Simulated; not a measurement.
# LiF (model cell, started as zinc blende): from the cell to its phonons, part 2 of 3

How does LiF (model cell, started as zinc blende) vibrate, and is this structure a minimum?

DFT PBEsol, scalar-relativistic, plane waves, PAW; PAW set soft_1.

So far. Step 4 (Relaxing to small forces for the phonons): The forces vanish by symmetry and the pressure is -0.001 GPa, within the tolerances set. The cell now holds 10.01 Å³/atom. The relaxed cell has a = 4.310 Å (conventional setting).

The structure was built from a prototype and need not be the compound's stable phase.

### 5. Linear response at the zone centre

The zone centre comes first: it holds the modes that light can see, as far as symmetry allows. The response to a homogeneous field gives the Born charges and the dielectric tensor, and its change with displacement the Raman tensors.

input.yaml

```yaml
crystal:
  lattice:
    - [0.0, 2.1550171498, 2.1550171498]
    - [2.1550171498, 0.0, 2.1550171498]
    - [2.1550171498, 2.1550171498, 0.0]
  atoms:
    - { symbol: Li, position: [0.0, 0.0, 0.0] }
    - { symbol: F, position: [0.25, 0.25, 0.25] }
kpoints:
  mp_grid: { grid: [8, 8, 8] }
hamiltonian:
  xc: pbesol
  pseudopotentials: { kind: paw, paw: { folder: soft_1 }, xc_functional: pbe }
scf:
  occupations: { method: fixed }
output:
  eigenvalues: true
phonons:
  method: dfpt
  dielectric: true
  rigid_motions: translations
  raman: true
```

The run is started by

```
$ dft run input.yaml --threads 4 --pin off --max-ram 10240MiB --backend cpu --events-out ev --progress --plain --runs-dir out
```

Numbers of over 12 decimals in the logs are rounded to 6 here.

What it wrote:

```text
[...]
Crystal: 2 atoms, lattice volume = 20.016 Å³
Basis set: ecut = 420 eV, 387 PW (Γ), exchange–correlation on 48×48×48 points (8 copies of the dense FFT grid, shifted against one another)
Bands: 9, of which v1, the nominal top of the filled ones, is band 5 counted from 1 (4 counted from 0)
Symmetry: 24 space group operations
k-points: 95 of 512 (irreducible under 4 space group operations, time reversal used)
[...]
SCF iter   1: F=—  HF=-1006.428305 eV  |F-HF|=—  |Δ(HF+E_count)|=         —  Δρ=5.70e-2  dr2=4.24e-1  ethr=3.10e-3  ⟨swp⟩=3.9  Hψ=5038  notcnv=0  defer=156
[...]
SCF iter   8: F=-1006.495153 eV  HF=-1006.495153 eV  |F-HF|=4.55e-13  |Δ(HF+E_count)|=  3.62e-10  Δρ=6.21e-8  dr2=2.49e-13  ethr=1.00e-12  ⟨swp⟩=6.0  Hψ=4216  notcnv=0
SCF 1 converged in 8 iterations: F = -1006.495153 eV  dr2 = 2.49e-13
[...]
DFPT response loops at Γ: preconditioner auto → none (the input reference at scf.mixing.eps_inf says where Resta's filter doesn't serve); β = 0.50; Broyden in place of MSR1
── the response to a field inside a basis, on 8×8×8 k-points: an SCF that follows is theirs, and a resumed run solves both again ──
Bands: 6, of which v1, the nominal top of the filled ones, is band 5 counted from 1 (4 counted from 0)
k-points: 60 of 512 (irreducible under 6 space group operations, time reversal used)
[...]
Eigensolver: Dense (60 Hₖ)
SCF iter   1: F=—  HF=-1006.496394 eV  |F-HF|=—  |Δ(HF+E_count)|=         —  Δρ=5.35e-4  dr2=8.92e-6  ethr=1.00e-1
[...]
SCF iter   5: F=-1006.496396 eV  HF=-1006.496396 eV  |F-HF|=3.07e-12  |Δ(HF+E_count)|=   3.51e-9  Δρ=1.35e-7  dr2=2.62e-12  ethr=2.19e-11
SCF 1 converged in 5 iterations: F = -1006.496396 eV  dr2 = 2.62e-12
[...]
SCF converged after 8 iterations
Free energy (F): -1006.495153 eV
[...]
Internal energy: -1006.495153 eV  (E = F + TS)
E sigma→0 (E₀):  -1006.495153 eV
Fermi energy:    -1.060724 eV
[...]
--- Band table (eV; the first three rows and the last of 95) ---
[...]
--- Phonons (Γ-DFPT): 2 representative perturbations + reference, on 95 of 512 k-points (Σ response iterations 7) ---
  k mesh reduced under 4 symmetry operations, with k and −k counted as one. Each operation leaves every solved perturbation unchanged. A smaller set is not considered because the run solves the response to a homogeneous field
  ASR residual: 1.405e-5 → 0.000e0 eV/Å²; symmetrization residual: 4.261e-7 eV/Å²
  ASR residual per site (eV/Å²): 1.41e-5 8.99e-6
  Γ frequencies (cm⁻¹): 0.00 0.00 0.00 432.32 432.32 432.32
  ε∞ (high-frequency dielectric tensor):
        1.904268     0.000000    -0.000000
       -0.000000     1.904268     0.000000
       -0.000000    -0.000000     1.904268
  ε⁰ (static dielectric tensor: ions relaxed, cell fixed):
        4.408750    -0.000000     0.000000
       -0.000000     4.408750    -0.000000
        0.000000    -0.000000     4.408750
  ε⁰ − ε∞ (ionic part):
        2.504482    -0.000000     0.000000
       -0.000000     2.504482    -0.000000
        0.000000    -0.000000     2.504482
  softest optical mode at Γ: 432.32 cm⁻¹; the repairs (sum rule, projections) moved no ω² at Γ by more than (0.81 cm⁻¹)²
  Born effective charges Z* (e; rows j = field, columns β = displacement):
    site 0:
         0.98381   -0.00000    0.00000
         0.00000    0.98381   -0.00000
         0.00000   -0.00000    0.98381
    site 1:
        -0.98381    0.00000   -0.00000
        -0.00000   -0.98381    0.00000
        -0.00000    0.00000   -0.98381
  Z* charge neutrality: 8.357e-7 e pre-enforcement
  k-mesh period / interband length: 24.4 Å / 0.76 Å = 31.87 at k = (0.0000, 0.0000, 0.0000), direct gap 7.678 eV — 14 or more, which is no proof of convergence
  Raman tensors (in the event stream and the table raman_tensors.tsv): an entry may err by 1.2e-3 Å², one of the second-order susceptibility by 5.2e-3 pm/V (basis, points and sum rule); their sum over the sites missed zero by 2.845e-6 Å² ahead of its enforcement
  optical modes at Γ without the LO–TO term, one row a degenerate level:
      ω (cm⁻¹)  modes    IR ((D/Å)²/amu)  static Raman (Å⁴/amu)  depolarisation
        432.32      3            13.1788                 0.3471           0.750
  optical modes at Γ + LO–TO along q̂ = [1.0000, 0.0000, 0.0000]:
      ω (cm⁻¹)  modes    IR ((D/Å)²/amu)  static Raman (Å⁴/amu)  depolarisation
        432.32      2             8.7859                 0.2314           0.750
        657.81      1             4.3929                 0.0126           0.750
  optical modes at Γ + LO–TO along q̂ = [0.0000, 1.0000, 0.0000]:
      ω (cm⁻¹)  modes    IR ((D/Å)²/amu)  static Raman (Å⁴/amu)  depolarisation
        432.32      2             8.7859                 0.2314           0.750
        657.81      1             4.3929                 0.0126           0.750
  optical modes at Γ + LO–TO along q̂ = [0.0000, 0.0000, 1.0000]:
      ω (cm⁻¹)  modes    IR ((D/Å)²/amu)  static Raman (Å⁴/amu)  depolarisation
        432.32      2             8.7859                 0.2314           0.750
        657.81      1             4.3929                 0.0126           0.750
```

The job ended after 17 s (4 threads of Arm Neoverse V1, shared host; peak memory 0.49 GiB; 66 s of CPU time).

Reading the cycles: dr2 is the Hartree energy of the density residual (eV), the measure of convergence; HF is the Harris–Foulkes estimate of the energy, which meets the free energy F at convergence.

Numbers from this step:

* sum-rule residual before enforcement: 1.41e-5 eV/Å²
* miss of the charge sum rule: 8.36e-7 e
* point group: -43m
* highest optical mode at the zone centre (no LO-TO term): 432.3 cm⁻¹
* lowest optical zone-centre mode: 432.3 cm⁻¹
* mean high-frequency dielectric constant: 1.904
* largest Born charge (third of the trace): 0.9838 e
* mean static dielectric constant: 4.409
* top of the zone-centre spectrum with the field: 657.8 cm⁻¹

Without the LO-TO term. Patterns of degenerate modes are one choice out of their space. The modes at Γ (shares of kinetic energy by element, %):

| mode | frequency (cm⁻¹) | symmetry | Li % | F % |
| --- | --- | --- | --- | --- |
| 1 | 0.0 | acoustic | 27 | 73 |
| 2 | 0.0 | acoustic | 27 | 73 |
| 3 | 0.0 | acoustic | 27 | 73 |
| 4 | 432.3 | T2 | 73 | 27 |
| 5 | 432.3 | T2 | 73 | 27 |
| 6 | 432.3 | T2 | 73 | 27 |

Displacements in mode 6 (432.3 cm⁻¹), the largest set to 1:
```
Li1  0.00  1.00  0.00
F2   0.00 -0.37  0.00
```

Optical modes at the zone centre, without and with the macroscopic field of the longitudinal modes; each column is sorted by frequency, so a row need not hold one and the same mode. Modes with and without the field, by row:

| rank among optical modes | no field (cm⁻¹) | q along (1, 0, 0) (cm⁻¹) |
| --- | --- | --- |
| 1 | 432.3 | 432.3 |
| 2 | 432.3 | 432.3 |
| 3 | 432.3 | 657.8 |

Born charge (rows field, columns displacement) (e), principal values of the symmetric part by kind of site:

| atom | atoms with these values | low | middle | high | mean |
| --- | --- | --- | --- | --- | --- |
| Li1 | 1 | 0.9838 | 0.9838 | 0.9838 | 0.9838 |
| F2 | 1 | -0.9838 | -0.9838 | -0.9838 | -0.9838 |

In full for F2:

```
-0.9838  0.0000  0.0000
 0.0000 -0.9838  0.0000
 0.0000  0.0000 -0.9838
```

High-frequency dielectric tensor:

```
1.90 0.00 0.00
0.00 1.90 0.00
0.00 0.00 1.90
```

Static dielectric tensor (ions relaxed, fixed cell):

```
4.41 0.00 0.00
0.00 4.41 0.00
0.00 0.00 4.41
```

Transverse modes. Infrared lines, with heights relative to the strongest:

| position (cm⁻¹) | label | relative intensity |
| --- | --- | --- |
| 432 | T2 | 100 |

Activity x (w_L - w)^4 (n + 1)/w, 532 nm, 300 K; modes without the macroscopic field alone. Raman lines, with heights relative to the strongest:

| position (cm⁻¹) | label | relative intensity |
| --- | --- | --- |
| 432 | T2 | 100 |

Static second-order susceptibility (pm/V), twice the coefficient d of second-harmonic generation. Second order susceptibility, by row:

| field along | xx | yy | zz | yz | xz | xy |
| --- | --- | --- | --- | --- | --- | --- |
| x | 0 | 0 | 0 | -0.75 | 0 | 0 |
| y | 0 | 0 | 0 | 0 | -0.75 | 0 |
| z | 0 | 0 | 0 | 0 | 0 | -0.75 |

Before it was imposed, the acoustic sum rule was missed by 1.4e-5 eV/Å² and the charge sum rule by 8.4e-7 e. Small misses are needed for a sound result but don't prove that mesh and cutoff are converged. The lowest optical mode is real, 432 cm⁻¹.

### 6. The dispersion

Stability and thermal properties need the whole zone. Linear response on a 4×4×4 q mesh gives force constants as far as a supercell of that size would, and the tensors from the zone-centre run are typed in so that the long-range dipole term is interpolated apart.

input.yaml, the sections that differ from step 5:

```yaml
phonons:
  method: dfpt
  qmesh: [4, 4, 4]
  temperatures: { t_max: 1000, t_step: 50 }
  qpath:
    path:
      - [[0.0, 0.0, 0.0], [-0.5, -0.5, 0.0], [-0.375, -0.375, 0.25]]
      - [[-0.375, 0.0, 0.375], [0.0, 0.0, 0.0], [0.0, 0.0, 0.5], [-0.5, -0.25, 0.25], [-0.5, -0.5, 0.0]]
    npoints: 10
  non_analytic_term:
    high_frequency_dielectric_tensor: [[1.9043, 0.0, 0.0], [0.0, 1.9043, 0.0], [0.0, 0.0, 1.9043]]
    born_effective_charges:
      - { species: Li, tensor: [[0.9838, 0.0, 0.0], [0.0, 0.9838, 0.0], [0.0, 0.0, 0.9838]] }
      - { species: F, tensor: [[-0.9838, 0.0, 0.0], [0.0, -0.9838, 0.0], [0.0, 0.0, -0.9838]] }
    source: "zone-centre run at this cell"
# crystal, kpoints, hamiltonian, scf, output: as in step 5
```

What it wrote:

```text
Warning: phonons: the dynamical matrix that this run interpolates holds no multipole term above the dipole-dipole one, and a site of this crystal is no centre of inversion, so its interpolated transverse optical and acoustic branches and sound speeds can stay off near Gamma, and the density of states and the thermodynamics with them. What a run solves at a wave vector of phonons.qpoints, Gamma apart, where the deck admits one, is free of this, and under fd what a larger phonons.supercell samples
[...]
Crystal: 2 atoms, lattice volume = 20.016 Å³
Basis set: ecut = 420 eV, 387 PW (Γ), exchange–correlation on 48×48×48 points (8 copies of the dense FFT grid, shifted against one another)
Bands: 9, of which v1, the nominal top of the filled ones, is band 5 counted from 1 (4 counted from 0)
Symmetry: 24 space group operations
k-points: 29 of 512 (time reversal used)
[...]
SCF iter   1: F=—  HF=-1006.428302 eV  |F-HF|=—  |Δ(HF+E_count)|=         —  Δρ=5.70e-2  dr2=4.24e-1  ethr=3.10e-3  ⟨swp⟩=3.9  Hψ=1534  notcnv=0  defer=42
[...]
SCF iter   8: F=-1006.495153 eV  HF=-1006.495153 eV  |F-HF|=0.00e0  |Δ(HF+E_count)|=  3.69e-10  Δρ=6.29e-8  dr2=2.56e-13  ethr=1.00e-12  ⟨swp⟩=6.0  Hψ=1276  notcnv=0
SCF 1 converged in 8 iterations: F = -1006.495153 eV  dr2 = 2.56e-13
[...]
NSCF: frozen V_eff on 29 k-points
[...]
DFPT response loops at q = (0, 0, 0) (fractional): preconditioner auto → none (the input reference at scf.mixing.eps_inf says where Resta's filter doesn't serve); β = 0.50; Broyden in place of MSR1
[...]
SCF converged after 8 iterations
Free energy (F): -1006.495153 eV
[...]
Internal energy: -1006.495153 eV  (E = F + TS)
E sigma→0 (E₀):  -1006.495153 eV
Fermi energy:    -1.060724 eV
[...]
--- Band table (eV; the first three rows and the last of 29) ---
[...]
--- Phonons (Γ-DFPT): 2 representative perturbations + reference (Σ response iterations 7) ---
  ASR residual: 1.421e-5 → 0.000e0 eV/Å²; symmetrization residual: 3.983e-7 eV/Å²
  ASR residual per site (eV/Å²): 1.42e-5 9.07e-6
  Γ frequencies (cm⁻¹): 0.00 0.00 0.00 432.32 432.32 432.32
--- Phonons (arbitrary-q DFPT): 8 irreducible q on the 4×4×4 mesh ---
  q = [0.0000, 0.0000, 0.0000] (star 1, of the zone-centre solve; hermiticity 2.28e-7, symmetrization 9.42e-14): -0.00 -0.00 -0.00 432.32 432.32 432.32
  q = [0.0000, 0.0000, 0.2500] (star 8, 2 solved perturbations on 288 of 512 k-point pairs; hermiticity 1.55e-7, symmetrization 1.90e-13): 85.52 85.52 225.08 433.30 433.30 620.78
[...]
q = [0.0000, 0.2500, 0.2500] (star 6, 4 solved perturbations in 528 linear systems a pass and spin channel, the states on 164 of 512 k-point pairs; hermiticity 1.22e-7, symmetrization 8.87e-14): 142.26 142.26 208.14 438.14 438.14 617.69
[...]
sum rule: each row above includes the acoustic sum rule's correction from the zone centre's row sums; it moved no ω² by more than (0.75 cm⁻¹)²
  mesh force constants: q→R imaginary residual 1.13e-18; ASR residual 1.421e-5 → 0.000e0 eV/Å²; symmetrization residual 3.553e-15 eV/Å²
  interpolated dispersion: 63 rows × 6 modes
  density of states and harmonic sums: on the 28×28×28 q-mesh, interpolated from the force constants of a 4×4×4 supercell (with the dipole–dipole term of supplied tensors)
  largest difference from the sums on the solved wave vectors: F 8.66e-3 eV, S 1.27e-5 and C_V 3.97e-6 eV/K
  zero-point energy: 0.128864 eV/cell   skipped modes (ω ≤ 0): 3   left out of the sums: 2.28e-5 of the cell's modes: C_V's classical limit lies that fraction below 3 k_B per atom; for a crystal, a wire or a layer, F and S can be off by more, and a phonons.interpolated_qmesh denser along its periods is the remedy for the sampling
```

The job ended after 21 s (4 threads; peak memory 0.49 GiB; 78 s of CPU time).

This step gave:

| Item | Value |
| --- | --- |
| sum-rule residual before enforcement | 1.42e-5 eV/Å² |
| lowest frequency on the path | 0 cm⁻¹ |
| highest frequency on the path or at a solved wavevector | 657.8 cm⁻¹ |
| mean frequency | 346.4 cm⁻¹ |
| Debye temperature (second moment) | 703 K |
| logarithmic mean frequency | 305.9 cm⁻¹ |
| lowest mode on the q mesh (acoustic modes at Γ apart) | 85.52 cm⁻¹ |
| zero-point energy per atom | 64.43 meV |
| heat capacity at 300 K | 19.50 J/(mol atoms K) |
| vibrational entropy at 300 K | 18.43 J/(mol atoms K) |
| edges of the widest gap between branches, on path and mesh | 348.2, 432.3 cm⁻¹ |

Frequencies (cm⁻¹) solved at each irreducible wavevector; negative means imaginary. Frequencies by wavevector, by row:

| q in reciprocal lattice units | star | mode 1 | mode 2 | mode 3 | mode 4 | mode 5 | mode 6 |
| --- | --- | --- | --- | --- | --- | --- | --- |
| 0 0 0 | 1 | 0 | 0 | 0 | 432.3 | 432.3 | 432.3 |
| 0 0 0.25 | 8 | 85.5 | 85.5 | 225.1 | 433.3 | 433.3 | 620.8 |
| 0 0 -0.5 | 4 | 121.2 | 121.2 | 348.2 | 434.2 | 434.2 | 563.6 |
| 0 0.25 0.25 | 6 | 142.3 | 142.3 | 208.1 | 438.1 | 438.1 | 617.7 |
| 0 0.25 -0.5 | 24 | 169.8 | 225 | 311.6 | 437.8 | 455.8 | 541.1 |
| 0 0.25 -0.25 | 12 | 126.5 | 232 | 278.8 | 433 | 460.6 | 553.9 |
| 0 -0.5 -0.5 | 3 | 206.4 | 206.4 | 334.2 | 441.4 | 441.4 | 553.4 |
| 0.25 -0.5 -0.25 | 6 | 244.3 | 259.6 | 299.9 | 442.8 | 480.5 | 485.7 |

Interpolated from a 4×4×4 q mesh, with the LO-TO term (at Γ the limit along the path; where Γ stands inside the path, tables give the limit on arrival). The phonon branches at the labelled points (cm⁻¹):

| point | branch 1 | branch 2 | branch 3 | branch 4 | branch 5 | branch 6 |
| --- | --- | --- | --- | --- | --- | --- |
| Γ | 0 | 0 | 0 | 432 | 432 | 658 |
| halfway | 142 | 142 | 208 | 438 | 438 | 618 |
| X | 206 | 206 | 334 | 441 | 441 | 553 |
| halfway | 200 | 233 | 328 | 441 | 447 | 542 |
| U | 182 | 279 | 311 | 438 | 464 | 514 |
| jump to K | 182 | 279 | 311 | 438 | 464 | 514 |
| halfway | 93 | 179 | 230 | 433 | 447 | 598 |
| Γ | 0 | 0 | 0 | 432 | 432 | 658 |
| halfway | 86 | 86 | 225 | 433 | 433 | 621 |
| L | 121 | 121 | 348 | 434 | 434 | 564 |
| halfway | 164 | 216 | 330 | 437 | 462 | 526 |
| W | 244 | 260 | 300 | 443 | 480 | 486 |
| halfway | 225 | 228 | 322 | 442 | 450 | 530 |
| X | 206 | 206 | 334 | 441 | 441 | 553 |

The phonon branches as a text plot (rows in cm⁻¹):

```
    644 |******                   **********
    617 |      *                 *          **
    589 |       **              *             **
    562 |         *****        *                ****           **
    534 |              **    **                     ***      **
    507 |                ****                          **   *
    480 |                  **                          *****
    452 |       ***********  *****                 **** *********
    425 |*******          ******************************
    397 |
    370 |
    343 |            **                         *******        **
    315 |         ***  *****                   *       **  ****
    288 |        *        *****               *          **
    260 |               **  *  *             *          ****
    233 |       *      *     ** *           *          * ******
    206 |      *  *******      * *                    * *      **
    178 |    ** **       ***    *          *        ** *
    151 |      *            *    ***      *        ****
    123 |   ***              ***               *****
     96 |  **                   * ***    *  ***
     69 |  *                     *  *      *
     41 | *                       ****  ***
     14 |*                           ****
         Γ           X  U|K            Γ         L        W     X
```

Tetrahedra on a 28×28×28 mesh, mean over bins of 10 cm-1. Interpolated from a 4×4×4 q mesh. The phonon density of states by wavenumber; read off at these points:

| wavenumber (cm⁻¹) | phonon density of states (1/cm⁻¹/cell) |
| --- | --- |
| 5 | 1.0e-5 |
| 25 | 3.5e-4 |
| 45 | 0.00112 |
| 55 | 0.00162 |
| 75 | 0.00293 |
| 95 | 0.00488 |
| 115 | 0.00855 |
| 125 | 0.0123 |
| 145 | 0.0133 |
| 165 | 0.0141 |
| 185 | 0.0149 |
| 195 | 0.0154 |
| 215 | 0.0124 |
| 235 | 0.0104 |
| 255 | 0.0101 |
| 265 | 0.0101 |
| 285 | 0.0064 |
| 305 | 0.0192 |
| 325 | 0.0104 |
| 335 | 0.0058 |
| 355 | 0 |
| 375 | 0 |
| 395 | 0 |
| 405 | 0 |
| 425 | 0 |
| 435 | 0.100 |
| 445 | 0.0495 |
| 465 | 0.0163 |
| 475 | 0.00937 |
| 495 | 0.00254 |
| 515 | 0.00783 |
| 535 | 0.0095 |
| 545 | 0.0101 |
| 565 | 0.0087 |
| 585 | 0.006 |
| 605 | 0.00464 |
| 615 | 0.00405 |
| 635 | 0.00277 |
| 655 | 7.4e-4 |

[end of part 2 of 3]

[Logs are printed without paths, hosts, clocks, repeated set-up lines and the standing remarks that a program may print on its own settings, such as how far it seeks lower states.]

[Hosts, paths, dates, database ids (printed as entryN), source tags and the programs' standing remarks are cut or masked in the printed files.]
